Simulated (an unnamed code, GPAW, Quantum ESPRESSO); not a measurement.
# Na3AsBr6: valence-band photoemission

Aim: the valence spectrum of Na3AsBr6 from He I to hard X-rays, and which orbitals make each feature.

Program: unnamed code, Quantum ESPRESSO 7.5 and GPAW 26.7.0. Level of theory: DFT, PBE, plane-wave PAW, default files, scalar-relativistic, in the first sound run; inputs show where later runs differ. Results are calculated unless marked as measured.

Report form: the programs' logs are mostly left out.

### 1. The structure

It takes space group Fm-3m (No. 225, cubic). Conventional cell: a = 11.015 Å, b = 11.015 Å, c = 11.015 Å, α = 90.00°, β = 90.00°, γ = 90.00°. Br has 1 As at 2.65 Å and 1 Na at 2.86 Å nearest. As has 6 Br at 2.65 Å nearest. Na has 6 Br at 2.86 Å nearest. Na has 12 Br at 3.90 Å nearest. Farther neighbours and most contacts between anions are not listed.

### 2. Self-consistent run, DOS and bands

The base run gives the projected DOS, from which the spectra are built. The DOS is taken on a denser mesh than the density.

File input.yaml:

```yaml
crystal:
  lattice:
    - [0.0, 5.50764, 5.50764]
    - [5.50764, 0.0, 5.50764]
    - [5.50764, 5.50764, 0.0]
  atoms:
    - { symbol: Br, position: [0.759626, 0.759626, 0.240374] }
    - { symbol: Br, position: [0.759626, 0.240374, 0.759626] }
    - { symbol: Br, position: [0.240374, 0.759626, 0.240374] }
    - { symbol: Br, position: [0.240374, 0.759626, 0.759626] }
    - { symbol: Br, position: [0.240374, 0.240374, 0.759626] }
    - { symbol: Br, position: [0.759626, 0.240374, 0.240374] }
    - { symbol: As, position: [0.0, 0.0, 0.0] }
    - { symbol: Na, position: [0.5, 0.5, 0.5] }
    - { symbol: Na, position: [0.25, 0.25, 0.25] }
    - { symbol: Na, position: [0.75, 0.75, 0.75] }
kpoints:
  mp_grid: { grid: [4, 4, 4] }
  band_path:
    path:
      - [[0.0, 0.0, 0.0], [0.5, 0.0, 0.5], [0.625, 0.25, 0.625]]
      - [[0.375, 0.375, 0.75], [0.0, 0.0, 0.0], [0.5, 0.5, 0.5], [0.5, 0.25, 0.75], [0.5, 0.0, 0.5]]
    npoints: 15
scf:
  occupations: { method: fermi_dirac, width: 0.02 }
  n_extra_bands: 24
hamiltonian:
  xc: pbe
  pseudopotentials: { kind: paw }
output:
  forces: true
  stress: true
  dos:
    projected: true
    de: 0.05
    e_range: [-30, 12]
    nscf_kmesh: { grid: [6, 6, 6] }
  fatbands: true
  write_density: true
  write_potential: true
  elf: true
  volumetric_format: npy
```

On the command line:

```sh
$ dft run input.yaml --threads 4 --pin off --max-ram 8192MiB --backend cpu --events-out ev --progress --plain --runs-dir out
```

Run time: 60 s. Hardware: 4 threads of Arm Neoverse N1, shared host; peak memory 1.4 GiB.

This step gave:

```
free energy                                    : -26024.1421 eV
Fermi energy                                   : 2.598 eV
symmetry operations                            : 48
pressure                                       : -0.08919 GPa
gap on the k-mesh                              : 2.480 eV
zero of energy                                 : valence-band maximum
share of occupied states in no projected shell : 0.0036 of the occupied states in the window
gap on the path                                : 2.48 eV
least direct gap on the path                   : 2.699 eV
valence top on path                            : 0 eV
```

The electronic bands at the labelled points (eV, zero at the valence-band maximum; v1 is the highest filled band, c1 the lowest empty one):

```csv
point,v4,v3,v2,v1,c1,c2,c3,c4
Γ,-0.73,-0.12,-0.12,-0.12,3.07,3.10,3.10,3.10
0.47 of the way,-0.40,-0.40,-0.39,-0.12,3.25,3.25,3.28,3.61
X,-0.73,-0.73,-0.13,-0.01,3.42,3.42,3.58,4.78
0.47 of the way,-0.78,-0.72,-0.16,-0.01,3.35,3.47,3.58,4.79
U,-0.67,-0.62,-0.26,-0.02,3.17,3.55,3.62,4.76
jump to K,-0.67,-0.62,-0.26,-0.02,3.17,3.55,3.62,4.76
0.53 of the way,-0.39,-0.34,-0.34,-0.23,2.91,3.28,3.59,3.66
Γ,-0.73,-0.12,-0.12,-0.12,3.07,3.10,3.10,3.10
0.53 of the way,-0.47,-0.29,-0.29,-0.23,2.76,3.47,3.47,3.59
L,-0.43,-0.43,-0.39,-0.22,2.48,3.76,3.76,4.29
0.53 of the way,-0.68,-0.41,-0.40,-0.08,2.88,3.62,3.70,4.54
W,-0.87,-0.41,-0.41,0.00,3.33,3.52,3.52,4.82
0.47 of the way,-0.78,-0.66,-0.21,-0.01,3.37,3.45,3.56,4.79
X,-0.73,-0.73,-0.13,-0.01,3.42,3.42,3.58,4.78
```

Of the projections kept (Br s, Br p, As s, As p, Na s, not projected), the largest for each band there; the rest of the weight can lie on other orbitals:

```csv
point,v4,v3,v2,v1,c1,c2,c3,c4
Γ,Br p 0.97,Br p 1.00,Br p 1.00,Br p 1.00,Na s 0.86,As p 0.55,As p 0.55,As p 0.55
X,Br p 0.99,Br p 0.99,Br p 1.00,Br p 0.83,As p 0.55,As p 0.55,As p 0.53,Na s 0.74
U,Br p 0.99,Br p 0.99,Br p 1.00,Br p 0.83,As p 0.52,As p 0.54,As p 0.54,Na s 0.84
K,Br p 0.99,Br p 0.99,Br p 1.00,Br p 0.83,As p 0.52,As p 0.54,As p 0.54,Na s 0.84
Γ,Br p 0.97,Br p 1.00,Br p 1.00,Br p 1.00,Na s 0.86,As p 0.55,As p 0.55,As p 0.55
L,Br p 1.00,Br p 1.00,Br p 1.00,Br p 0.82,As p 0.53,As p 0.54,As p 0.54,Na s 0.85
```

The DOS has structure finer than the step of the table below, so its rows give means over 1 eV, whole bins alone (the curve runs from -25.2 to 9.98 eV). Peaks (eV: height): total -23.7: 120, -22.3: 60, -13.2: 40.0, -0.7: 28.9; Br 4p -1.9: 16.9, -1.1: 16.2, -0.7: 28.6, -0.3: 15.3; As 4p -13.2: 2.76, -3.5: 5.97, 3.7: 6.06; As 4s -14.0: 3.50, -9.4: 10.3; Br 4s -14.0: 15.0, -13.2: 36.8, -13.0: 22.8.

* holds the states left over by the projection beside any projected weight of its own. The DOS by E, zero at the valence-band maximum; means over each step; 7 of 8 lines; values in states/eV/cell:

```csv
E (eV),total,Br 4p,As 4p,As 4s,Br 4s,Na 3s,Na 3p*
-24,12.0,7.5e-4,6.7e-5,0,0,5.4e-4,0
-23,0,0,0,0,0,0,0
-22,6.00,0.00834,1.2e-4,2.1e-5,0.00285,4.2e-4,0
-21,0,0,0,0,0,0,0
-20,0,0,0,0,0,0,0
-19,0,0,0,0,0,0,0
-18,0,0,0,0,0,0,0
-17,0,0,0,0,0,0,0
-16,0,0,0,0,0,0,0
-15,0,0,0,0,0,0,0
-14,2.00,0.0566,1.8e-4,0.351,1.50,0.0880,3.7e-4
-13,10.00,0.0141,0.406,0.00209,9.35,0.218,0.00278
-12,0,0,0,0,0,0,0
-11,0,0,0,0,0,0,0
-10,0.430,0.0641,5.1e-5,0.279,0.0815,0.00452,0.00125
-9,1.57,0.227,1.1e-4,1.01,0.316,0.00839,0.00499
-8,0,0,0,0,0,0,0
-7,0,0,0,0,0,0,0
-6,0,0,0,0,0,0,0
-5,0,0,0,0,0,0,0
-4,3.85,2.47,1.21,8.1e-4,0.0921,0.0672,0.0184
-3,2.15,1.34,0.721,1.8e-4,0.0719,0.00129,0.0119
-2,8.24,7.77,0.0238,0.00902,0.0359,0.328,0.0695
-1,16.0,15.7,0.0574,0.0456,0.0297,0.117,0.118
0,5.72,5.38,0.0113,0.275,0.00408,0.0230,0.0309
1,0,0,0,0,0,0,0
2,0.00443,8.5e-4,0.00233,0,3.8e-4,6.9e-4,1.8e-4
3,3.51,1.04,1.80,0.00239,0.190,0.293,0.186
4,4.73,1.13,1.42,0.00146,0.163,1.77,0.264
5,1.76,0.188,0.00926,7.3e-5,0.0381,1.42,0.105
6,2.61,0.0562,0.00971,6.1e-4,0.0255,0.316,2.20
7,7.76,0.0588,0.0194,3.5e-4,0.00930,0.174,7.50
8,7.92,0.202,0.0751,0.00562,0.0555,0.733,6.85
9,9.36,0.121,0.0688,0.00275,0.0141,0.233,8.92
```

Sums over each group's atoms; a table of it gives point samples, which can step over narrow peaks. DOS of the group against E, zero at the valence-band maximum; 7 of 8 lines; values in states/eV:

```csv
E (eV),Br1: Br 4p,Br1: Br 4s,As7: As 4p,As7: As 4s,Na9: Na 3s,Na8: Na 3s,Na8: Na 2p
-16,0,0,0,0,0,0,0
-14,0.244,6.48,4.0e-5,1.52,0.241,0.135,0
-12,0,0,0,0,0,0,0
-10,0,0,0,0,0,0,0
-8,0,0,0,0,0,0,0
-6,0,0,0,0,0,0,0
-4,0.256,0.00401,0.118,7.9e-5,6.2e-4,0.0189,0
-2,14.2,0.0603,0.0391,0.0167,0.631,0.131,0
0,3.16,0.00173,0.00402,0.447,0.00704,0.00573,0
2,0,0,0,0,0,0,0
4,0.157,0.0774,0.0546,0.00140,1.35,0.0314,0
6,0.0427,0.0189,0.00969,9.0e-4,0.0574,0.175,0
8,0.160,0.0467,0.0610,0.00318,0.0370,0.506,0
```

This run's widths, added to any smearing of the DOS itself: Gaussian 0.1 eV, Lorentzian 0.05 eV plus 0.08 an eV of depth. Intensity against binding energy, zero at the valence-band maximum; values in % of the maximum within 13 eV:

```csv
binding energy (eV),21.2 eV,40.8 eV,1486.7 eV,9251.7 eV
-1,0.767,0.949,0.883,1.02
0,19.0,20.1,21.5,25.8
1,63.8,63.9,63.9,63.0
2,46.9,47.6,47.4,47.2
3,4.99,5.43,5.67,6.14
4,8.51,9.18,9.69,10.3
5,0.824,1.19,1.19,1.67
6,0.349,0.758,0.765,1.40
7,0.219,0.711,0.802,1.77
8,0.202,0.877,1.24,3.07
9,0.567,2.23,4.47,11.7
10,0.460,2.12,4.31,11.4
11,0.122,1.45,3.13,8.70
12,-,2.47,7.53,21.8
13,-,8.56,34.0,99.8
14,-,5.54,18.8,54.5
15,-,2.56,5.15,14.5
16,-,2.24,2.20,5.73
17,-,2.63,1.38,3.08
18,-,3.54,1.13,1.96
19,-,5.30,1.17,1.40
20,-,9.09,1.59,1.14
21,-,19.1,2.92,1.14
22,-,47.3,6.81,1.61
23,-,63.7,9.06,1.85
24,-,69.6,9.84,1.88
25,-,28.6,4.10,0.935
```

Maxima picked by a test of local sharpness, so broad peaks and shoulders can be missing; peaks within 0.45 eV of a curve's cut are left out. Valence peaks, by row:

```csv
photon energy (eV),binding energy (eV),height (% of the maximum within 13 eV),main shell,its share (%)
21.2,3.548,28.88,Br 4p,83.31
21.2,1.898,52.16,Br 4p,99.6
21.2,1.098,66.76,Br 4p,99.8
21.2,0.748,100,Br 4p,99.78
21.2,0.348,60.15,Br 4p,99.85
40.8,23.65,76.25,Na 2p,99.94
40.8,13.2,9.512,Br 4s,80.57
40.8,9.448,4.143,As 4s,45.52
40.8,3.548,30.49,Br 4p,78.54
40.8,1.898,52.76,Br 4p,98
40.8,1.098,66.97,Br 4p,99.02
40.8,0.748,100,Br 4p,99.31
40.8,0.348,60.61,Br 4p,98.63
1487,23.65,10.78,Na 2p,98.61
1487,13.2,37.87,Br 4s,96.49
1487,9.448,9.036,As 4s,54.04
1487,3.498,32.87,Br 4p,72.63
1487,1.898,52.68,Br 4p,98.11
1487,1.098,66.99,Br 4p,98.95
1487,0.748,100,Br 4p,99.27
1487,0.348,61.19,Br 4p,97.64
9252,13.2,111,Br 4s,98.35
9252,9.448,23.76,As 4s,58.34
9252,3.498,34.83,Br 4p,66.85
9252,1.898,52.41,Br 4p,96.16
9252,1.098,66.18,Br 4p,97.67
9252,0.748,98.18,Br 4p,98.59
9252,0.348,62.05,Br 4p,93.91
```

The intensity has structure finer than the step of the table below, so its rows give means over 1 eV, whole bins alone (the curve runs from -25.2 to 1.38 eV). Peaks (eV: height): Br K-beta valence -1.0: 100.0; Br L3-N1 -13.2: 99.9; As K-beta valence -3.5: 99.9; As L3-N1 -9.4: 99.8, -0.1: 36.3.

Shapes are the site's partial DOS without matrix elements, which overweights lines from ligand s bands. The intensity by emission energy less the core level's binding energy, zero at the valence-band maximum; means over each step; values in % of the unpolarised maximum:

```csv
emission energy less the core level's binding energy (eV),Br K-beta valence,Br L3-N1,As K-beta valence,As L3-N1
-24,0.468,1.12,0.736,0.623
-23,0.518,1.37,0.851,0.737
-22,0.570,1.69,0.999,0.888
-21,0.626,2.14,1.19,1.09
-20,0.693,2.81,1.46,1.38
-19,0.776,3.85,1.85,1.83
-18,0.881,5.61,2.45,2.56
-17,1.02,8.91,3.45,3.93
-16,1.19,16.1,5.30,7.03
-15,1.43,34.4,8.93,15.2
-14,1.71,74.4,14.7,24.8
-13,2.00,91.8,17.0,18.5
-12,2.39,48.7,12.4,16.3
-11,3.02,22.2,8.36,29.2
-10,3.93,14.3,6.90,74.9
-9,4.83,10.2,7.13,78.8
-8,5.88,5.86,8.87,29.8
-7,7.88,3.82,13.0,12.5
-6,11.8,2.86,22.6,6.85
-5,19.6,2.57,46.5,4.57
-4,33.6,3.38,88.0,3.70
-3,52.6,3.10,83.2,3.89
-2,80.9,2.23,43.8,7.00
-1,97.7,1.75,24.0,18.1
0,73.7,1.11,14.1,30.3
```

Sums over each group's atoms; left-over states aren't shared out by site. Site centres, by row:

```csv
group,element,shell,occupied states,centre of occupied part (eV),centre up to the window's top (eV)
Br1,Br,4s,11.49,-12.96,-12.24
Br1,Br,4p,33,-1.467,-1.013
As7,As,4s,1.977,-8.743,-8.633
As7,As,4p,2.426,-5.106,0.01743
Na8,Na,3s,0.3917,-8.08,3.987
Na8,Na,2p,5.988,-22.3,-22.3
Na9,Na,3s,0.4652,-4.629,3.425
Na9,Na,2p,12,-23.75,-23.75
```

Window up to 10.0 eV. Shell moments, by row:

```csv
element,shell,occupied states an atom,centre of occupied part (eV),rms width of occupied part (eV),centre up to the window's top (eV),rms width up to the window's top (eV)
Br,4s,1.914,-12.96,1.646,-12.24,3.841
Br,4p,5.5,-1.467,1.403,-1.013,2.116
As,4s,1.977,-8.743,4.144,-8.633,4.337
As,4p,2.426,-5.106,3.697,0.01743,5.015
Na,3s,0.2857,-6.207,5.597,3.609,4.87
Na,2p,5.996,-23.27,0.6833,-23.27,0.6833
Na,3p*,0.0861,-1.789,2.003,8.084,1.574
```

Shapes are the site's partial DOS without matrix elements, which overweights lines from ligand s bands. Emission peaks, by row:

```csv
line,energy (eV),height (%)
Br K-beta valence,-1.048,100
Br L3-N1,-13.25,100
As K-beta valence,-13.25,17.72
As K-beta valence,-3.548,100
As L3-N1,-13.95,26.19
As L3-N1,-9.448,100
As L3-N1,-0.148,36.5
```

Table of broadened DOS, unweighted empty DOS by E, zero at the valence-band maximum; read off at these points:

```csv
E (eV),"broadened DOS, unweighted empty DOS (states/eV/cell)"
1.75,8.3e-5
2.00,0.00441
2.25,0.0883
2.50,0.652
2.75,2.07
3.00,3.54
3.25,5.17
3.50,7.20
3.75,5.79
4.00,3.16
4.25,3.44
4.50,4.43
4.75,3.29
5.00,1.04
5.25,0.167
5.50,0.340
5.75,1.13
6.00,2.51
6.25,4.06
6.50,5.39
6.75,7.37
7.00,8.29
7.25,8.14
7.50,8.46
7.75,8.27
8.00,7.97
8.25,7.70
8.50,8.35
8.75,9.15
9.00,8.98
9.25,9.23
```

ELF in the ac plane of the conventional cell at fractional y = 0.000, with atoms of Br and As and Na within 0.2 Å of it. It is the smooth field of the valence electrons, not physical close to the nuclei.

Ten even steps from '_' (0.01) to '@' (0.87), each cell a mean:
```
==****++##%%++::--%%@@++__::**++**==__--%%@@**::--%%%%++++**++
****==::++%%@@@@@@@@%%==____::----..__::**@@@@@@@@@@**----++**
++==::....==##@@@@##==..__..........____::**%%@@%%**::....==++
%%%%**--....::====::____--**##%%%%##==..__..--==--..__::++##%%
==##@@%%==____________--##@@@@%%%%@@%%**::__________::**@@@@++
__==@@@@**::________::**@@@@++..::%%@@%%==__________==%%@@##..
--##@@@@**..________::**@@@@==__::%%@@%%--__________--##@@@@==
@@@@%%**::____....____--**@@%%##%%@@%%==..____..____..==##@@@@
**++==..__..==****==..__::==**####**--....--****++::____--++**
..______::**%%@@@@%%**::..--++++++==::..==%%@@@@@@##==..______
++==..__++%%@@%%##%%%%++--++********====##@@####@@@@##::__::++
==**--__**@@##..__--%%##++**++====******%%##..__==@@%%::..++++
++**::__++@@%%--::++@@##++**++==++**++++%%##--::**@@%%::__++++
--::____==%%@@@@@@@@%%==::==******++----**@@@@@@@@@@**..__..--
......__..==##@@@@##==....::==++++==....--**%%@@%%**::____....
%%##**--____::====::__..--**%%%%%%##++::__..--==--..__..++##%%
%%@@@@##--____________==%%@@##==++@@@@**::__________::**%%@@%%
..++@@@@**::________::**@@@@==__..%%@@%%==__________==%%@@%%::
__++@@@@**..________..**@@@@##--++@@@@##--__________==%%@@%%::
##@@@@**::____....____::**%%@@@@@@@@##==..____....__..++%%@@##
##**==::__..==****==..__..==++****++::____::++**++--....--**##
++++--..::**@@@@@@%%**::______..________==##@@@@@@##==..::==++
****++--**@@%%##%%@@%%++__..==++++::__::##@@@@####@@##====****
==++**++##%%--__..##@@++__--**==++++..--%%@@==__..##%%******==
```
Columns run along a (11.0 Å), rows up along c (11.0 Å), edges of the conventional cell, whose origin can differ from the input's. Atoms in or near the plane, at fractional coordinates: Br at (0.50, 0.26), Br at (0.00, 0.76), Br at (0.76, 0.00), Br at (0.26, 0.50), Br at (0.00, 0.24), Br at (0.50, 0.74), Br at (0.24, 0.00), Br at (0.74, 0.50), As at (0.00, 0.00), As at (0.50, 0.50), Na at (0.50, 0.00), Na at (0.00, 0.50).

Valence density in the ac plane of the conventional cell at fractional y = 0.000, with atoms of Br and As and Na within 0.2 Å of it. It is the smooth field of the valence electrons, not physical close to the nuclei.

Ten steps, logarithmic in the rise over the least value, from '0' (0 e/Å³) to '9' (24 e/Å³), each cell a mean:
```
9631233233210168730013323321248
4311123332100013200012333211123
2110001111000000000000111100011
3210000000000111110000000000122
3321000000001233321000000001233
1332000000001332332100000001232
3331000000001332232100000001233
3210000000001233331000000000123
1100000000000122211000000000001
0000001222100112210011222100000
5300013333211246531123333210014
9720123213322379952223223310048
8610123323321369842123323310047
3100012333211134321112333210002
0000001111000112110001111000000
1110000000000123221000000000011
3321000000001233332100000000123
2331000000002331232100000001233
2331000000001333332100000001232
3321000000000123321000000000133
2210000000000011100000000000112
2110012221000000000001222110012
6421123333100035410012333321135
9732233123210279840013312322259
```
Columns run along a (11.0 Å), rows up along c (11.0 Å), edges of the conventional cell, whose origin can differ from the input's. Atoms in or near the plane, at fractional coordinates: Br at (0.50, 0.26), Br at (0.00, 0.76), Br at (0.76, 0.00), Br at (0.26, 0.50), Br at (0.00, 0.24), Br at (0.50, 0.74), Br at (0.24, 0.00), Br at (0.74, 0.50), As at (0.00, 0.00), As at (0.50, 0.50), Na at (0.50, 0.00), Na at (0.00, 0.50).

[end of part 1 of 3]

[Logs are printed without paths, hosts, clocks, repeated set-up lines and the standing remarks that a program may print on its own settings, such as how far it seeks lower states.]

[Hosts, paths, dates, database ids (printed as entryN), source tags and the programs' standing remarks are cut or masked in the printed files.]

[Maps of the electrostatic potential energy from the unnamed code leave out the sawtooth potential of an applied field or a dipole correction, so their vacuum need not be flat; work functions include it.]

[Peak lists hold at most the 14 tallest peaks of each spectrum; further lines can be left out.]
